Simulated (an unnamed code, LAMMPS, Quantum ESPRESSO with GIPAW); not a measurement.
# 19F and 9Be NMR of a model of fluoroberyllate glass, part 3 of 3

LAMMPS, the unnamed code and Quantum ESPRESSO with GIPAW; PBE.

So far. Step 1 (Making the glass): After the quench: O replaced by F, Si replaced by Be; the volume is scaled by 0.95. Step 3 (Electric field gradients): Electrostatic potential energy in the ac plane at fractional y = 0.545, with atoms of Be and F within 0.2 Å of it. With pseudopotentials it is smooth inside the atoms' cores, unlike the true potential.

### 5. Shieldings

Level of this step: DFT, PBE, plane-wave PAW (pslibrary 1.0.0 recipes), scalar-relativistic, GIPAW shieldings (Quantum ESPRESSO with GIPAW).

Linear response to a magnetic field of long wavelength gives the induced current, and from it the shielding tensor of every atom at once.

nmr.in

```
&inputgipaw
  job = 'nmr'
  prefix = 'x'
  tmp_dir = './tmp/'
  restart_mode = 'from_scratch'
  verbosity = 'low'
  q_gipaw = 0.01
  spline_ps = .true.
  conv_threshold = 1.0d-12
  use_nmr_macroscopic_shape = .false.
  pawproj(1) = .true.
  pawproj(2) = .true.
/
```

Command:

```
> mpirun -np 4 gipaw.x -in nmr.in > nmr.out
```

Log:

```text
[banner, memory and clock lines left out]
[a note of our patched build left out]

     Parallelizing q-star over 1 images

     IMPORTANT: XC functional enforced from input :
     Exchange-correlation= PBE
                           (   1   4   3   4   0   0   0)
     Any further DFT definition will be discarded
     Please, verify this is what you really want

     In Be.pbe-n-kjpaw_psl.1.0.0-gipaw.UPF the largest augmentation function (projectors 2 and 4, L = 1) is 6.4 times
     as large as its charge; the limit is 4.5
     Functions over the limit replaced by smooth ones with the moment of the charge, as in the saved run: 1

     Check: negative core charge=   -0.000002
[...]
alpha_pv=     42.3688 eV

     spline_ps is .false., expect some extrapolation errors

     q-space interpolation up to    60.00 Rydberg

     GIPAW job: nmr
     NMR macroscopic correction: no
[...]
Computing the magnetic susceptibility     isolve=0    ethr=  0.1000E-11
     Starting from scratch
     k-point #    1 of     1      pool #  1

     End of magnetic susceptibility calculation

     f-sum rule (1st term):
          -172.8958          0.0126          0.0297
             0.0128       -172.8888          0.0211
             0.0300          0.0205       -172.9042

     f-sum rule (2nd term):
            -9.5804          0.0010         -0.0075
             0.0011         -9.5897          0.0020
            -0.0076          0.0020         -9.5768

     f-sum rule (should be  -182.4254):
          -182.4762          0.0136          0.0222
             0.0139       -182.4785          0.0231
             0.0224          0.0225       -182.4810

[... susceptibilities left out ...]
     Contributions to the NMR chemical shifts: -------------------------------

     Macroscopic shape contribution in ppm:                    0.00
             0.0000          0.0000          0.0000
             0.0000          0.0000          0.0000
             0.0000          0.0000          0.0000

     Core contribution in ppm:

     Atom  1  Be  pos: (  0.133496  0.165932  0.623968)  core sigma:         130.01
     Atom  2  Be  pos: (  0.574347  0.866506  0.821038)  core sigma:         130.01
     Atom  3  Be  pos: (  0.463567  0.930042  0.172154)  core sigma:         130.01
     Atom  4  Be  pos: (  0.279524  0.668723  0.706681)  core sigma:         130.01
     Atom  5  Be  pos: (  0.035222  0.648084  0.468458)  core sigma:         130.01
[...]
Atom 13  Be  pos: (  0.428160  0.551361  0.172676)  core sigma:         130.01
     Atom 14  F   pos: (  0.402196  0.563557  0.599129)  core sigma:         306.42
     Atom 15  F   pos: (  0.785473  0.966075  0.400650)  core sigma:         306.42
     Atom 16  F   pos: (  0.390145  0.790032  0.811803)  core sigma:         306.42
     Atom 17  F   pos: (  0.568369  0.496865  0.045557)  core sigma:         306.42
     Atom 18  F   pos: (  0.298802  0.265196  0.581058)  core sigma:         306.42
[...]
Atom 39  F   pos: (  0.722426  0.400104  0.773025)  core sigma:         306.42

     Bare contribution in ppm:

     Atom  1  Be  pos: (  0.133496  0.165932  0.623968)  bare sigma:         -18.84
[...]
Atom  2  Be  pos: (  0.574347  0.866506  0.821038)  bare sigma:         -19.03
[...]
Atom  3  Be  pos: (  0.463567  0.930042  0.172154)  bare sigma:         -19.03
[...]
Atom  4  Be  pos: (  0.279524  0.668723  0.706681)  bare sigma:         -19.52
[...]
Atom  5  Be  pos: (  0.035222  0.648084  0.468458)  bare sigma:         -19.39
[...]
Atom 13  Be  pos: (  0.428160  0.551361  0.172676)  bare sigma:         -19.01
[...]
Atom 14  F   pos: (  0.402196  0.563557  0.599129)  bare sigma:         102.29
[...]
Atom 15  F   pos: (  0.785473  0.966075  0.400650)  bare sigma:         102.44
[...]
Atom 15  F   pos: (  0.785473  0.966075  0.400650)  Total sigma:         349.63
[...]
F      15    anisotropy:     61.13    eta:    0.0559
[...]
Atom 16  F   pos: (  0.390145  0.790032  0.811803)  Total sigma:         351.61
[...]
F      16    anisotropy:     33.56    eta:    0.3239
[...]
Atom 17  F   pos: (  0.568369  0.496865  0.045557)  Total sigma:         359.96
[...]
F      17    anisotropy:     57.82    eta:    0.0639
[...]
Atom 18  F   pos: (  0.298802  0.265196  0.581058)  Total sigma:         354.81
[...]
F      18    anisotropy:     41.82    eta:    0.4575
[...]
Atom 19  F   pos: (  0.238042  0.545277  0.116997)  Total sigma:         344.30
[...]
F      19    anisotropy:     52.87    eta:    0.4821
[...]
Atom 20  F   pos: (  0.073359  0.809813  0.963812)  Total sigma:         345.12
[...]
F      20    anisotropy:     42.42    eta:    0.2899
[...]
Atom 21  F   pos: (  0.976298  0.249124  0.642032)  Total sigma:         350.27
[...]
F      21    anisotropy:     48.08    eta:    0.1520
[...]
Atom 22  F   pos: (  0.530432  0.028308  0.319324)  Total sigma:         357.87
[...]
F      22    anisotropy:     52.60    eta:    0.2937
[...]
Atom 23  F   pos: ( -0.001755  0.778980  0.328582)  Total sigma:         351.86
[...]
F      23    anisotropy:     35.03    eta:    0.5798
[...]
Atom 24  F   pos: (  0.903497  0.502566  0.024679)  Total sigma:         362.82
[...]
F      24    anisotropy:     43.46    eta:    0.5884
[...]
Atom 25  F   pos: (  0.026463  0.041720  0.139076)  Total sigma:         359.12
[...]
F      25    anisotropy:     38.91    eta:    0.6058
[...]
Atom 26  F   pos: (  0.150154  0.079795  0.801801)  Total sigma:         364.03
[...]
F      26    anisotropy:     68.10    eta:    0.0949
[...]
Atom 27  F   pos: (  0.596423  0.976116  0.658331)  Total sigma:         364.57
[...]
F      27    anisotropy:     66.48    eta:    0.1120
[...]
Atom 28  F   pos: (  0.148871  0.495430  0.421188)  Total sigma:         340.26
[...]
F      28    anisotropy:     23.01    eta:    0.9485
[...]
Atom 29  F   pos: (  0.585907  0.945614  0.014523)  Total sigma:         356.08
[...]
F      29    anisotropy:     38.53    eta:    0.7039
[...]
Atom 30  F   pos: (  0.439483  0.424075  0.321630)  Total sigma:         351.34
[...]
F      30    anisotropy:     33.11    eta:    0.6920
[...]
Atom 31  F   pos: (  0.706808  0.720222  0.829265)  Total sigma:         353.71
[...]
F      31    anisotropy:     43.35    eta:    0.3625
[...]
Atom 32  F   pos: (  0.111046  0.053920  0.461797)  Total sigma:         351.75
[...]
F      32    anisotropy:     48.13    eta:    0.4017
[...]
Atom 33  F   pos: (  0.701763  0.244432  0.491498)  Total sigma:         356.63
[...]
F      33    anisotropy:     39.88    eta:    0.5341
[...]
Atom 34  F   pos: (  0.325418 -0.010827  0.086086)  Total sigma:         351.10
[...]
F      34    anisotropy:     55.44    eta:    0.0187
[...]
Atom 35  F   pos: (  0.144027  0.754575  0.595451)  Total sigma:         339.48
[...]
F      35    anisotropy:     29.91    eta:    0.7661
[...]
Atom 36  F   pos: (  0.461230  0.738978  0.224934)  Total sigma:         354.44
[...]
F      36    anisotropy:     47.09    eta:    0.1758
[...]
Atom 37  F   pos: (  0.868053  0.531037  0.527871)  Total sigma:         356.41
[...]
F      37    anisotropy:     43.52    eta:    0.0777
[...]
Atom 38  F   pos: (  0.164092  0.546993  0.810008)  Total sigma:         337.61
[...]
F      38    anisotropy:     39.06    eta:    0.5117
[...]
Atom 39  F   pos: (  0.722426  0.400104  0.773025)  Total sigma:         353.82
[...]
F      39    anisotropy:     46.83    eta:    0.1279
[...]
```

This build of gipaw.x prints that it isn't audited and that its numbers are no references by themselves.

The f-sum rule, a check on cutoff and mesh, is missed by at most 0.056 electrons on its diagonal, or 0.001 an atom. Its off-diagonal terms don't vanish on a single k-point.

### 6. NMR parameters atom by atom

A spectrum shows classes of sites and no single atoms, so each atom is labelled by its neighbours.

The shieldings hold no macroscopic shape term. Neighbours count within bond cut-offs, each next neighbour once, also across a shared edge; Qn counts bridges to any network cation, and angles are those at anions between two network cations; modifiers count anions within a fixed reach (Li 2.6, Na and Ca 3.0, Sr 3.2, Ba 3.4, K 3.45 Å to O), and bonds to H stay out of an anion's mean; (×n) marks like atoms. Qn is a tetrahedron with n bridging anions; a number in brackets is a coordination number. C_Q is for 9Be.

```tsv
atom	surroundings	further	mean bond (Å)	bridge angle (°)	σ_iso (ppm)	span (ppm)	C_Q (MHz)	η_Q
Be1	Q4	next 4 Be	1.577	155	100.69	2.5	0.19	0.85
Be2	Q4	next 4 Be	1.584	145	100.33	5.6	0.20	0.64
Be3	Q4	next 4 Be	1.579	143	100.31	6.6	0.21	0.86
Be4	Q4	next 4 Be	1.559	124	99.19	6.9	-0.22	0.09
Be5	Q4	next 4 Be	1.568	131	99.57	7.3	0.32	0.51
Be6	Q4	next 4 Be	1.576	152	100.55	4.7	-0.21	0.52
Be7	Q4	next 4 Be	1.571	154	100.60	5.2	-0.16	0.55
Be8	Q4	next 4 Be	1.582	143	100.30	5.9	-0.17	0.78
Be9	Q4	next 4 Be	1.572	144	100.25	5.9	0.18	0.94
Be10	Q4	next 4 Be	1.571	142	100.12	4.8	-0.19	0.28
Be11	Q4	next 4 Be	1.570	141	100.12	6.9	-0.30	0.72
Be12	Q4	next 4 Be	1.562	127	99.38	8.1	-0.26	0.59
Be13	Q4	next 4 Be	1.574	145	100.32	6.4	0.24	0.21
F14	bridging Be-F-Be	-	1.557	118	348.5	-	-	-
F15	bridging Be-F-Be	-	1.550	158	349.6	-	-	-
F16	bridging Be-F-Be	-	1.575	142	351.6	-	-	-
F17	bridging Be-F-Be	-	1.575	156	360.0	-	-	-
F18	bridging Be-F-Be	-	1.566	131	354.8	-	-	-
F19	bridging Be-F-Be	-	1.575	152	344.3	-	-	-
F20	bridging Be-F-Be	-	1.560	158	345.1	-	-	-
F21	bridging Be-F-Be	-	1.564	164	350.3	-	-	-
F22	bridging Be-F-Be	-	1.577	141	357.9	-	-	-
F23	bridging Be-F-Be	-	1.572	130	351.9	-	-	-
F24	bridging Be-F-Be	-	1.590	137	362.8	-	-	-
F25	bridging Be-F-Be	-	1.586	127	359.1	-	-	-
F26	bridging Be-F-Be	-	1.580	175	364.0	-	-	-
F27	bridging Be-F-Be	-	1.587	170	364.6	-	-	-
F28	bridging Be-F-Be	-	1.572	135	340.3	-	-	-
F29	bridging Be-F-Be	-	1.593	128	356.1	-	-	-
F30	bridging Be-F-Be	-	1.557	124	351.3	-	-	-
F31	bridging Be-F-Be	-	1.582	139	353.7	-	-	-
F32	bridging Be-F-Be	-	1.577	152	351.7	-	-	-
F33	bridging Be-F-Be	-	1.574	138	356.6	-	-	-
F34	bridging Be-F-Be	-	1.557	156	351.1	-	-	-
F35	bridging Be-F-Be	-	1.570	121	339.5	-	-	-
F36	bridging Be-F-Be	-	1.580	148	354.4	-	-	-
F37	bridging Be-F-Be	-	1.576	136	356.4	-	-	-
F38	bridging Be-F-Be	-	1.571	117	337.6	-	-	-
F39	bridging Be-F-Be	-	1.564	138	353.8	-	-	-
```

Gathered by surroundings (P_Q = |C_Q| (1 + η²/3)^½):

```tsv
nucleus	surroundings	atoms	scale	mean (ppm)	range (ppm)	mean P_Q (MHz)
19F	bridging Be-F-Be	26	σ_iso	352.6	337.6 to 364.6	-
9Be	Q4	13	σ_iso	100.13	99.19 to 100.69	0.23
```

### 7. Results

```json
{
 "non-bridging anions per network cation": "0.00",
 "19F, bridging Be-F-Be": "26 atoms, mean σ_iso 352.6 ppm",
 "9Be in Q4": "13 atoms, mean σ_iso 100.13 ppm, mean P_Q 0.23 MHz"
}
```

What this shows: The 39 atoms fall into 2 classes of surroundings; 19F covers σ_iso 337.6 to 364.6 ppm over bridging Be-F-Be. Over the 13 sites of class Q4, σ_iso rises with the mean bridging angle, by 0.048 ppm for each degree (correlation +0.99). The cell shrank by 3.6 % in volume. The shares of structural units belong to this one small cell, cooled at 100 K/ps, and are not those of a real glass; strain and the lack of motion tend to raise C_Q of tetrahedral and modifier sites. The whole network was quenched as a silicate, then turned into its fluoroberyllate analogue by swapping every element, and only relaxed afterwards. The response used a single k-point, (¼, ¼, ¼). In tests on three oxide cells of about 25 atoms that left errors of 1 to 3.5 ppm on Si and Al, under 1 ppm on B, Li and H and 5 to 12 ppm on O (r.m.s., against a shifted 2×2×2 mesh); other nuclei were not tested. Spans missed by up to 10 ppm on Si and Al and by tens of ppm on O, so none are given for anions.

[Banner, clock, file and message-heading lines were taken out of the pw.x and gipaw.x logs.]

[Logs are printed without paths, hosts, clocks, repeated set-up lines and the standing remarks that a program may print on its own settings, such as how far it seeks lower states.]

[Hosts, paths, dates, database ids (printed as entryN), source tags and the programs' standing remarks are cut or masked in the printed files.]

[Where a shifted k mesh is named, it is that of the shielding runs; field gradients and relaxations by the unnamed code can have run on the unshifted mesh.]

[This study's Quantum ESPRESSO runs used a patched development version (8.0dev).]
